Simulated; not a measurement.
**Pulling apart: H, between Co atomic chains**

When does the contact break, and what does it conduct before?

Program: an electronic-structure code. Level of theory: DFT PBE, plane waves, PAW; relaxation of a junction, electrodes held but for their tips, in the first sound run; inputs show where later runs differ. Results are calculated unless marked as measured.

## 1. The starting structure

The cell holds 13 atoms: 12 Co and 1 H. Its edges and angles: a = 7.000 Å, b = 7.000 Å, c = 26.790 Å, α = 90.0°, β = 90.0°, γ = 90.0°. Electrodes: Co atomic chain; the apex atoms were set 3.140 Å apart. Regions: lower lead, 6 atoms (6 Co); bridge, 1 atom (1 H); upper lead, 6 atoms (6 Co). Vacuum lies along a and b. The structure is stacked along c, and the current runs across the ab planes.

## 2. Relaxing the junction, displacement 0 Å

The bridge and the electrodes' tips relax, while 8 atoms stay at the lead's spacing, so that the ends still repeat as a lead. The cutoff is set under the files' recommended one to save time.

Contents of input.yaml:

```yaml
crystal:
  lattice:
    - [7.0, 0.0, 0.0]
    - [0.0, 7.0, 0.0]
    - [0.0, 0.0, 26.79]
  atoms:
    - { symbol: Co, position: [0.5, 0.5, 0.0], spin: 2.0 }
    - { symbol: Co, position: [0.5, 0.5, 0.080253826], spin: 2.0 }
    - { symbol: Co, position: [0.5, 0.5, 0.160507652], spin: 2.0 }
    - { symbol: Co, position: [0.5, 0.5, 0.240761478], spin: 2.0 }
    - { symbol: Co, position: [0.5, 0.5, 0.321015304], spin: 2.0 }
    - { symbol: Co, position: [0.5, 0.5, 0.40126913], spin: 2.0 }
    - { symbol: H, position: [0.5, 0.5, 0.459873087], spin: 0.4 }
    - { symbol: Co, position: [0.5, 0.5, 0.518477044], spin: 2.0 }
    - { symbol: Co, position: [0.5, 0.5, 0.59873087], spin: 2.0 }
    - { symbol: Co, position: [0.5, 0.5, 0.678984696], spin: 2.0 }
    - { symbol: Co, position: [0.5, 0.5, 0.759238522], spin: 2.0 }
    - { symbol: Co, position: [0.5, 0.5, 0.839492348], spin: 2.0 }
    - { symbol: Co, position: [0.5, 0.5, 0.919746174], spin: 2.0 }
magnetization:
  spin_polarized: true
kpoints:
  mp_grid: { grid: [1, 1, 1] }
scf:
  occupations: { method: fermi_dirac, width: 0.1 }
hamiltonian:
  xc: pbe
relax:
  constraints: [{ sites: [0, 1, 2, 3, 9, 10, 11, 12] }]
  f_tol: 0.07
  max_steps: 30
basis:
  ecutwfc: "340 eV"
```

Started as:

```console
dft run input.yaml --threads 8 --pin off --max-ram 16384MiB --backend cpu --events-out ev --progress --plain --runs-dir out
```

Numbers of over 12 decimals in the logs are rounded to 6 here.

The program printed:

```text
Warning: basis.ecutwfc = 340 eV is below the records' recommended 420 eV, and the density's cutoff is lower with it unless basis.ecutrho_ratio is high enough to keep the records' density cutoff: compare with a run at a higher cutoff
Engine: dft, aarch64-unknown-linux-gnu
Pseudopotentials: kind: paw
Pseudopotential: Co, paw, valence charge 17, recommended cutoff 420 eV (normal), Co.paw
Pseudopotential: H, paw, valence charge 1, recommended cutoff 420 eV (normal), H.paw
Functional definition: PBE
  parameter kappa = 0.804
  parameter beta = 0.066725
  exchange = pbe_x(kappa = kappa, mu = beta*pi^2/3)
  correlation = pbe_c(beta = beta)
Crystal: 13 atoms, lattice volume = 1312.710 Å³
Basis set: ecut = 340 eV, 18725 PW (Γ), exchange–correlation on 90×90×324 points (8 copies of the dense FFT grid, shifted against one another)
Bands: 138, of which v1, the nominal top of the filled ones, is band 103 counted from 1 (102 counted from 0)
Symmetry: 16 space group operations
Space group: P4/mmm (ITA 123), of the structure as read, at distance tolerance 1.1e-4 Å
Magnetic group: BNS 123.339 (UNI 999), of the structure as read, at distance tolerance 1.1e-4 Å
k-points: 1
Non-local potential: Co, projectors of the file, l = 0: 3, l = 1: 2, l = 2: 3, l = 3: 1
Non-local potential: H, projectors of the file, l = 0: 2, l = 1: 1
PAW form: soft (Blöchl's): semilocal exchange-correlation on the pseudo side does not see the compensation charge
PAW one-centre angular grid: Co, 590 points (default); XC on 64 Gauss nodes
PAW one-centre angular grid: H, 110 points (default); XC on 64 Gauss nodes
Initial density: superposition of atomic densities (neutral atoms: chi_scale 0, normalization atom)
Starting moments: Σ|m| = 24.4 μB on 13 of 13 sites
Initial wavefunctions: pseudopotential atomic-orbital guess
Functional: x = pbe(κ = 0.804, μ = 0.219515), c = pbe(β = 0.066725)
SCF iter   1: F=—  HF=-61478.057209 eV  |F-HF|=—  |Δ(HF+E_count)|=         —  Δρ=3.54e-2 (↑3.54e-2 ↓1.29e-2)  dr2=1.94e1  dr2_m=4.58e0  M=27.807 μB ∫|m|=27.961 μB  β_m=0.30  ethr=3.10e-3  ⟨swp⟩=7.0  Hψ=1118  notcnv=0  defer=1
Mixer restart at iter 1: flushing history
preconditioner: auto → LDOS  [metal: Δε(μ)=0.028 eV  Ē_g=4.069 eV  σ=0.100 eV  W_gap=0.07  n_scr=156 (ndim 8)  ℏωp=10.7 eV  f_vac=0.667  D(μ)=42.23/eV (n_scr^D=304)]
spin=Collinear: LDOS preconditioning applied to the charge; magnetization (m = ρ↑ − ρ↓) channel mixes plain (no charge-response kernel on spin).
SCF iter   2: F=—  HF=-61483.385268 eV  |F-HF|=—  |Δ(HF+E_count)|=    5.33e0  Δρ=2.09e-2 (↑2.09e-2 ↓1.09e-2)  dr2=6.67e0  dr2_m=2.38e0  M=27.963 μB ∫|m|=28.138 μB  β_m=0.55  ethr=3.10e-3  ⟨swp⟩=3.0  Hψ=506  notcnv=0  defer=16
SCF iter   3: F=—  HF=-61490.092564 eV  |F-HF|=—  |Δ(HF+E_count)|=    6.71e0  Δρ=3.91e-3 (↑3.91e-3 ↓3.84e-3)  dr2=5.41e-1  dr2_m=2.08e-2  M=26.959 μB ∫|m|=27.332 μB  β_m=0.54  ethr=3.10e-3  ⟨swp⟩=3.0  Hψ=470  notcnv=0  defer=16
SCF iter   4: F=—  HF=-61490.782346 eV  |F-HF|=—  |Δ(HF+E_count)|=   6.90e-1  Δρ=1.92e-3 (↑1.92e-3 ↓1.85e-3)  dr2=2.79e-2  dr2_m=2.91e-2  M=26.752 μB ∫|m|=27.209 μB  β_m=0.77  ethr=2.64e-4  ⟨swp⟩=2.5  Hψ=497  notcnv=0  defer=16
SCF iter   5: F=—  HF=-61493.739110 eV  |F-HF|=—  |Δ(HF+E_count)|=         —  Δρ=1.93e-2 (↑8.07e-4 ↓1.93e-2)  dr2=7.04e-1  dr2_m=1.12e0  M=26.559 μB ∫|m|=27.136 μB  β_m=1.00  ethr=1.36e-5  ⟨swp⟩=2.0  Hψ=440  notcnv=0  defer=16  κ⁻¹=1.8e-3(r=3)
SCF iter   6: F=—  HF=-61491.929992 eV  |F-HF|=—  |Δ(HF+E_count)|=    1.81e0  Δρ=1.59e-3 (↑1.05e-3 ↓1.59e-3)  dr2=1.49e-2  dr2_m=1.65e-2  M=26.405 μB ∫|m|=26.986 μB  β_m=0.77  ethr=2.44e-5  ⟨swp⟩=2.5  Hψ=537  notcnv=0  defer=16
SCF iter   7: F=—  HF=-61491.942810 eV  |F-HF|=—  |Δ(HF+E_count)|=   1.28e-2  Δρ=1.04e-3 (↑5.17e-4 ↓1.04e-3)  dr2=1.23e-2  dr2_m=3.55e-3  M=26.368 μB ∫|m|=26.949 μB  β_m=0.85  ethr=7.28e-6  ⟨swp⟩=2.0  Hψ=578  notcnv=0  defer=16
SCF iter   8: F=—  HF=-61491.947634 eV  |F-HF|=—  |Δ(HF+E_count)|=   4.82e-3  Δρ=7.40e-4 (↑3.81e-4 ↓7.40e-4)  dr2=8.89e-3  dr2_m=7.33e-4  M=26.353 μB ∫|m|=26.938 μB  β_m=0.77  ethr=5.99e-6  ⟨swp⟩=2.0  Hψ=522  notcnv=0  defer=16
SCF iter   9: F=—  HF=-61491.946865 eV  |F-HF|=—  |Δ(HF+E_count)|=   7.68e-4  Δρ=1.91e-4 (↑1.23e-4 ↓1.91e-4)  dr2=6.76e-4  dr2_m=4.24e-5  M=26.336 μB ∫|m|=26.925 μB  β_m=0.68  ethr=4.34e-6  ⟨swp⟩=2.0  Hψ=426  notcnv=0  defer=16
SCF iter  10: F=—  HF=-61494.340087 eV  |F-HF|=—  |Δ(HF+E_count)|=         —  Δρ=2.37e-2 (↑2.19e-4 ↓2.37e-2)  dr2=1.06e0  dr2_m=1.70e0  M=26.151 μB ∫|m|=26.750 μB  β_m=1.00  ethr=3.30e-7  ⟨swp⟩=2.0  Hψ=442  notcnv=0  defer=16  κ⁻¹=8.1e-5(r=6)
SCF iter  11: F=—  HF=-61491.938982 eV  |F-HF|=—  |Δ(HF+E_count)|=    2.40e0  Δρ=1.43e-2 (↑1.43e-2 ↓9.79e-3)  dr2=5.86e0  dr2_m=1.85e-1  M=26.704 μB ∫|m|=27.368 μB  β_m=0.68  ethr=2.44e-5  ⟨swp⟩=4.0  Hψ=844  notcnv=0  defer=16
SCF iter  12: F=—  HF=-61491.351637 eV  |F-HF|=—  |Δ(HF+E_count)|=   5.87e-1  Δρ=6.54e-3 (↑3.83e-3 ↓6.54e-3)  dr2=3.21e-1  dr2_m=1.72e-1  M=26.921 μB ∫|m|=27.400 μB  β_m=0.84  ethr=2.44e-5  ⟨swp⟩=4.0  Hψ=816  notcnv=0  defer=13
SCF iter  13: F=—  HF=-61491.837288 eV  |F-HF|=—  |Δ(HF+E_count)|=   4.86e-1  Δρ=4.13e-3 (↑2.33e-3 ↓4.13e-3)  dr2=1.36e-1  dr2_m=6.86e-2  M=26.592 μB ∫|m|=27.111 μB  β_m=0.92  ethr=2.44e-5  ⟨swp⟩=2.5  Hψ=540  notcnv=0  defer=13
SCF iter  14: F=—  HF=-61491.993175 eV  |F-HF|=—  |Δ(HF+E_count)|=   1.56e-1  Δρ=3.20e-3 (↑1.86e-3 ↓3.20e-3)  dr2=2.27e-1  dr2_m=9.10e-3  M=26.257 μB ∫|m|=26.851 μB  β_m=0.78  ethr=2.44e-5  ⟨swp⟩=2.0  Hψ=575  notcnv=0  defer=19
SCF iter  15: F=—  HF=-61491.940210 eV  |F-HF|=—  |Δ(HF+E_count)|=   5.30e-2  Δρ=9.84e-4 (↑4.45e-4 ↓9.84e-4)  dr2=1.37e-2  dr2_m=1.93e-3  M=26.305 μB ∫|m|=26.900 μB  β_m=0.73  ethr=2.44e-5  ⟨swp⟩=2.0  Hψ=526  notcnv=0  defer=19
SCF iter  16: F=—  HF=-61491.944586 eV  |F-HF|=—  |Δ(HF+E_count)|=   4.38e-3  Δρ=2.79e-4 (↑1.46e-4 ↓2.79e-4)  dr2=7.64e-4  dr2_m=2.48e-4  M=26.323 μB ∫|m|=26.912 μB  β_m=0.80  ethr=6.68e-6  ⟨swp⟩=2.0  Hψ=385  notcnv=0  defer=19
SCF iter  17: F=—  HF=-61491.945234 eV  |F-HF|=—  |Δ(HF+E_count)|=         —  Δρ=1.53e-4 (↑7.93e-5 ↓1.53e-4)  dr2=2.98e-4  dr2_m=5.36e-5  M=26.337 μB ∫|m|=26.924 μB  ethr=3.73e-7  ⟨swp⟩=2.0  Hψ=482  notcnv=0  defer=19
Mixer restart at iter 17: flushing history
SCF iter  18: F=—  HF=-61491.946821 eV  |F-HF|=—  |Δ(HF+E_count)|=         —  Δρ=5.34e-5 (↑2.78e-5 ↓5.34e-5)  dr2=3.80e-5  dr2_m=9.65e-6  M=26.339 μB ∫|m|=26.928 μB  β_m=0.80  ethr=3.30e-7  ⟨swp⟩=3.5  Hψ=428  notcnv=0  defer=16
[...]
preconditioner: auto → LDOS  [metal: Δε(μ)=0.200 eV  Ē_g=4.264 eV  σ=0.100 eV  W_gap=0.41  n_scr=58 (ndim 8)  ℏωp=10.7 eV  f_vac=0.696  D(μ)=15.68/eV (n_scr^D=76)]
spin=Collinear: LDOS preconditioning applied to the charge; magnetization (m = ρ↑ − ρ↓) channel mixes plain (no charge-response kernel on spin).
SCF iter   2: F=—  HF=-61491.982274 eV  |F-HF|=—  |Δ(HF+E_count)|=   5.75e-3  Δρ=7.11e-4 (↑7.11e-4 ↓7.00e-4)  dr2=1.47e-2  dr2_m=3.62e-3  M=26.385 μB ∫|m|=26.969 μB  β_m=0.46  ethr=1.80e-5  ⟨swp⟩=2.0  Hψ=515  notcnv=0  defer=19
SCF iter   3: F=—  HF=-61491.981143 eV  |F-HF|=—  |Δ(HF+E_count)|=   1.13e-3  Δρ=4.57e-4 (↑3.43e-4 ↓4.57e-4)  dr2=1.07e-3  dr2_m=1.59e-3  M=26.393 μB ∫|m|=26.978 μB  β_m=0.54  ethr=7.18e-6  ⟨swp⟩=2.0  Hψ=387  notcnv=0  defer=19
SCF iter   4: F=—  HF=-61491.981386 eV  |F-HF|=—  |Δ(HF+E_count)|=   2.42e-4  Δρ=1.65e-4 (↑1.36e-4 ↓1.65e-4)  dr2=2.33e-4  dr2_m=2.02e-4  M=26.385 μB ∫|m|=26.972 μB  β_m=0.59  ethr=5.21e-7  ⟨swp⟩=2.0  Hψ=454  notcnv=0  defer=19
SCF iter   5: F=—  HF=-61491.981617 eV  |F-HF|=—  |Δ(HF+E_count)|=   2.31e-4  Δρ=5.50e-5 (↑5.30e-5 ↓5.50e-5)  dr2=3.09e-5  dr2_m=2.40e-5  M=26.381 μB ∫|m|=26.969 μB  β_m=0.77  ethr=1.14e-7  ⟨swp⟩=2.5  Hψ=418  notcnv=0  defer=19
SCF iter   6: F=—  HF=-61491.981678 eV  |F-HF|=—  |Δ(HF+E_count)|=   6.08e-5  Δρ=3.00e-5 (↑2.32e-5 ↓3.00e-5)  dr2=2.02e-5  dr2_m=2.55e-6  M=26.376 μB ∫|m|=26.965 μB  β_m=0.71  ethr=1.51e-8  ⟨swp⟩=2.5  Hψ=483  notcnv=0  defer=19
SCF iter   7: F=—  HF=-61491.981680 eV  |F-HF|=—  |Δ(HF+E_count)|=   2.48e-6  Δρ=1.04e-5 (↑1.04e-5 ↓9.15e-6)  dr2=2.04e-6  dr2_m=6.66e-7  M=26.374 μB ∫|m|=26.964 μB  β_m=0.78  ethr=9.84e-9  ⟨swp⟩=2.0  Hψ=483  notcnv=0  defer=19
SCF iter   8: F=-61491.981676 eV  HF=-61491.981681 eV  |F-HF|=5.65e-6  |Δ(HF+E_count)|=   1.42e-6  Δρ=2.33e-5 (↑3.74e-6 ↓2.33e-5)  dr2=6.85e-6  dr2_m=1.74e-6  M=26.373 μB ∫|m|=26.963 μB  ethr=9.97e-10  ⟨swp⟩=2.0  Hψ=794  notcnv=0
SCF 3 converged in 8 iterations: F = -61491.981676 eV  dr2 = 6.85e-6
relax step   3: F+E_penalty+E_count = -61491.98167579 eV  Δ(F+E_penalty+E_count) = -1.619e-2 eV  max|allowed force component| = 7.276e-2 eV/Å  Δτ_max = 0.0301 Å  (8 SCF iters, dr2 threshold 9.38e-6 eV, accepted)
SCF iter   1: F=—  HF=-61491.981524 eV  |F-HF|=—  |Δ(HF+E_count)|=         —  Δρ=2.66e-4 (↑2.26e-4 ↓2.66e-4)  dr2=7.81e-4  dr2_m=5.75e-4  M=26.362 μB ∫|m|=26.954 μB  β_m=0.65  ethr=3.99e-6  ⟨swp⟩=2.0  Hψ=491  notcnv=0  defer=19
preconditioner: auto → LDOS  [metal: Δε(μ)=0.193 eV  Ē_g=4.264 eV  σ=0.100 eV  W_gap=0.40  n_scr=58 (ndim 8)  ℏωp=10.7 eV  f_vac=0.696  D(μ)=16.01/eV (n_scr^D=84)]
spin=Collinear: LDOS preconditioning applied to the charge; magnetization (m = ρ↑ − ρ↓) channel mixes plain (no charge-response kernel on spin).
SCF iter   2: F=—  HF=-61491.982101 eV  |F-HF|=—  |Δ(HF+E_count)|=   5.77e-4  Δρ=1.03e-4 (↑1.01e-4 ↓1.03e-4)  dr2=3.16e-4  dr2_m=7.70e-5  M=26.367 μB ∫|m|=26.958 μB  β_m=0.46  ethr=3.81e-7  ⟨swp⟩=2.0  Hψ=465  notcnv=0  defer=19
SCF iter   3: F=—  HF=-61491.982074 eV  |F-HF|=—  |Δ(HF+E_count)|=   2.65e-5  Δρ=6.49e-5 (↑5.30e-5 ↓6.49e-5)  dr2=2.79e-5  dr2_m=3.44e-5  M=26.365 μB ∫|m|=26.957 μB  β_m=0.53  ethr=1.54e-7  ⟨swp⟩=2.0  Hψ=387  notcnv=0  defer=19
SCF iter   4: F=—  HF=-61491.982129 eV  |F-HF|=—  |Δ(HF+E_count)|=   5.54e-5  Δρ=2.40e-5 (↑2.03e-5 ↓2.40e-5)  dr2=4.28e-6  dr2_m=4.71e-6  M=26.366 μB ∫|m|=26.957 μB  β_m=0.58  ethr=1.36e-8  ⟨swp⟩=2.0  Hψ=405  notcnv=0  defer=19
SCF iter   5: F=—  HF=-61491.982137 eV  |F-HF|=—  |Δ(HF+E_count)|=   7.51e-6  Δρ=7.99e-6 (↑7.88e-6 ↓7.99e-6)  dr2=3.40e-7  dr2_m=5.99e-7  M=26.366 μB ∫|m|=26.957 μB  β_m=0.77  ethr=2.09e-9  ⟨swp⟩=2.0  Hψ=438  notcnv=0  defer=19
SCF iter   6: F=—  HF=-61491.982139 eV  |F-HF|=—  |Δ(HF+E_count)|=   1.99e-6  Δρ=4.94e-6 (↑4.94e-6 ↓3.63e-6)  dr2=7.16e-7  dr2_m=6.32e-8  M=26.367 μB ∫|m|=26.958 μB  β_m=0.66  ethr=1.66e-10  ⟨swp⟩=2.5  Hψ=574  notcnv=0  defer=19
SCF iter   7: F=—  HF=-61491.982139 eV  |F-HF|=—  |Δ(HF+E_count)|=   8.22e-8  Δρ=1.67e-6 (↑1.67e-6 ↓1.36e-6)  dr2=5.71e-8  dr2_m=1.56e-8  M=26.367 μB ∫|m|=26.958 μB  β_m=0.80  ethr=1.66e-10  ⟨swp⟩=2.0  Hψ=489  notcnv=0  defer=19
SCF iter   8: F=—  HF=-61491.982139 eV  |F-HF|=—  |Δ(HF+E_count)|=   2.76e-8  Δρ=6.99e-7 (↑5.44e-7 ↓6.99e-7)  dr2=7.40e-9  dr2_m=2.10e-9  M=26.367 μB ∫|m|=26.958 μB  β_m=0.81  ethr=2.79e-11  ⟨swp⟩=2.0  Hψ=404  notcnv=0  defer=19
SCF iter   9: F=-61491.982139 eV  HF=-61491.982139 eV  |F-HF|=6.85e-9  |Δ(HF+E_count)|=   8.02e-9  Δρ=5.75e-7 (↑5.75e-7 ↓4.40e-7)  dr2=7.93e-9  dr2_m=1.22e-9  M=26.367 μB ∫|m|=26.958 μB  ethr=3.61e-12  ⟨swp⟩=1.0  Hψ=789  notcnv=0
SCF 4 converged in 9 iterations: F = -61491.982139 eV  dr2 = 7.93e-9
relax step   4: F+E_penalty+E_count = -61491.98213893 eV  Δ(F+E_penalty+E_count) = -4.631e-4 eV  max|allowed force component| = 8.388e-4 eV/Å  Δτ_max = 0.0050 Å  (9 SCF iters, accepted)
SCF converged after 9 iterations
Magnetization: 26.3672 μB (115.6836 up, 89.3164 down)
Absolute magnetization: 26.9581 μB (∫|ρ↑−ρ↓|, with the PAW one-centre terms)
Spin contamination: 0.2053 ħ² per cell (⟨S²⟩ above its minimum at these occupations)
Per-site moments (μB) at R_I (Å): [(2.007067, 0.886875), (2.028638, 0.886875), (2.017164, 0.886875), (1.990113, 0.886875), (2.057113, 0.861597), (1.690831, 0.659473), (0.000256038, 0.659473), (1.690831, 0.659473), (2.057113, 0.861597), (1.990113, 0.886875), (2.017164, 0.886875), (2.028638, 0.886875), (2.007067, 0.886875)]
Free energy (F): -61491.982139 eV
Harris-Foulkes:  -61491.982139 eV  (|F-HF|=6.85e-9)
Internal energy: -61491.445490 eV  (E = F + TS)
E sigma→0 (E₀):  -61491.713814 eV
Entropy (-TS):   -0.536649 eV (-41.281 meV/atom)
Fermi energy:    -2.045944 eV
--- Per-component energies (eV) ---
  E_band       = -7090.683393
  E_kinetic    = 5426.903946
  E_local      = -83572.890255  (includes V_loc(G=0)·N_el)
  E_nonlocal   = 5641.802068
  E_hartree    = 36976.530159
  E_xc         = -1861.463478
  E_vxc        = -2396.441562  (∫ρ·V_xc dr)
  E_paw        = -18332.688016  (= ΣΔE_a)
  E_vpaw       = -6143.127121  (= ΣTr[D̂ρ^β])
  E_aug_tail   = 0.004485  (compensation charges beyond the density's cutoff)
  E_ewald      = -5769.644400
  E_smearing   = -0.536649  (= −TS)
  E_closure    = -0.000000  (closes the sum)
  Σ components = -61491.982139   (vs F -61491.982139, Δ=0.00e0)
--- Forces (eV/Å), atoms counted from 1 ---
  atom   1  Co     0.00000000     0.00000000     0.38897288
  atom   2  Co     0.00000000     0.00000000    -0.02067399
  atom   3  Co    -0.00000000     0.00000000    -0.07659183
  atom   4  Co     0.00000000     0.00000000     0.12557484
  atom   5  Co     0.00000000     0.00000000     0.00080254
  atom   6  Co     0.00000000     0.00000000     0.00083877
  atom   7  H      0.00000000     0.00000000     0.00000000
  atom   8  Co     0.00000000     0.00000000    -0.00083877
  atom   9  Co     0.00000000     0.00000000    -0.00080254
  atom  10  Co     0.00000000     0.00000000    -0.12557484
  atom  11  Co    -0.00000000     0.00000000     0.07659183
  atom  12  Co     0.00000000     0.00000000     0.02067399
  atom  13  Co     0.00000000     0.00000000    -0.38897288
  max |Σ_I F_I| component: 5.55e-17 eV/Å
--- Relaxed structure (4 steps of the walk, 4 accepted, 0 SCFs on fresh bases) ---
  F+E_penalty+E_count = -61491.98213893 eV   max|allowed force component| = 8.388e-4 eV/Å
  atoms:
    - { symbol: Co, position: [0.5, 0.5, 0.0] }
    - { symbol: Co, position: [0.5, 0.5, 0.080254] }
    - { symbol: Co, position: [0.5, 0.5, 0.160508] }
    - { symbol: Co, position: [0.5, 0.5, 0.240761] }
    - { symbol: Co, position: [0.5, 0.5, 0.322231] }
    - { symbol: Co, position: [0.5, 0.5, 0.400197] }
    - { symbol: H, position: [0.5, 0.5, 0.459873] }
    - { symbol: Co, position: [0.5, 0.5, 0.519549] }
    - { symbol: Co, position: [0.5, 0.5, 0.597516] }
    - { symbol: Co, position: [0.5, 0.5, 0.678985] }
    - { symbol: Co, position: [0.5, 0.5, 0.759239] }
    - { symbol: Co, position: [0.5, 0.5, 0.839492348] }
    - { symbol: Co, position: [0.5, 0.5, 0.919746] }
```

Wall time 14 s (8 threads of Arm Neoverse V2, shared host); peak memory 1.2 GiB.

Step by step:

| step | energy less that of the first step (eV) | largest force component (eV/Å) |
| --- | --- | --- |
| 1 | 0.0000 | 0.5871 |
| 2 | -0.0186 | 0.3875 |
| 3 | -0.0348 | 0.0728 |
| 4 | -0.0353 | 0.0008 |

The run keeps the 16 symmetry operations that it works with, so distortions that break them were not tested.

The atoms that moved most (Å):

| atom | dx | dy | dz | length |
| --- | --- | --- | --- | --- |
| Co9 | 0.000 | 0.000 | -0.033 | 0.033 |
| Co5 | 0.000 | 0.000 | 0.033 | 0.033 |
| Co6 | 0.000 | 0.000 | -0.029 | 0.029 |
| Co8 | 0.000 | 0.000 | 0.029 | 0.029 |

This step gave:

* energy at zero smearing: -61491.7138 eV
* total moment: 26.37 μB
* absolute moment: 26.96 μB

Site moment by atom:

| atom | site moment (μB) |
| --- | --- |
| Co1 | 2.01 |
| Co2 | 2.03 |
| Co3 | 2.02 |
| Co4 | 1.99 |
| Co5 | 2.06 |
| Co6 | 1.69 |
| H7 | 0.00 |
| Co8 | 1.69 |
| Co9 | 2.06 |
| Co10 | 1.99 |
| Co11 | 2.02 |
| Co12 | 2.03 |
| Co13 | 2.01 |

The largest force component on a free atom ends at 0.001 eV/Å, under the limit of 0.07. The apex atoms end 3.20 Å apart, and their nearest bridge atoms lie at 1.60 Å (Co–H) and 1.60 Å (Co–H).

[end of part 1 of 4]

[Logs are printed without paths, hosts, clocks, repeated set-up lines and the standing remarks that a program may print on its own settings, such as how far it seeks lower states.]

[Hosts, paths, dates, database ids (printed as entryN), source tags and the programs' standing remarks are cut or masked in the printed files.]
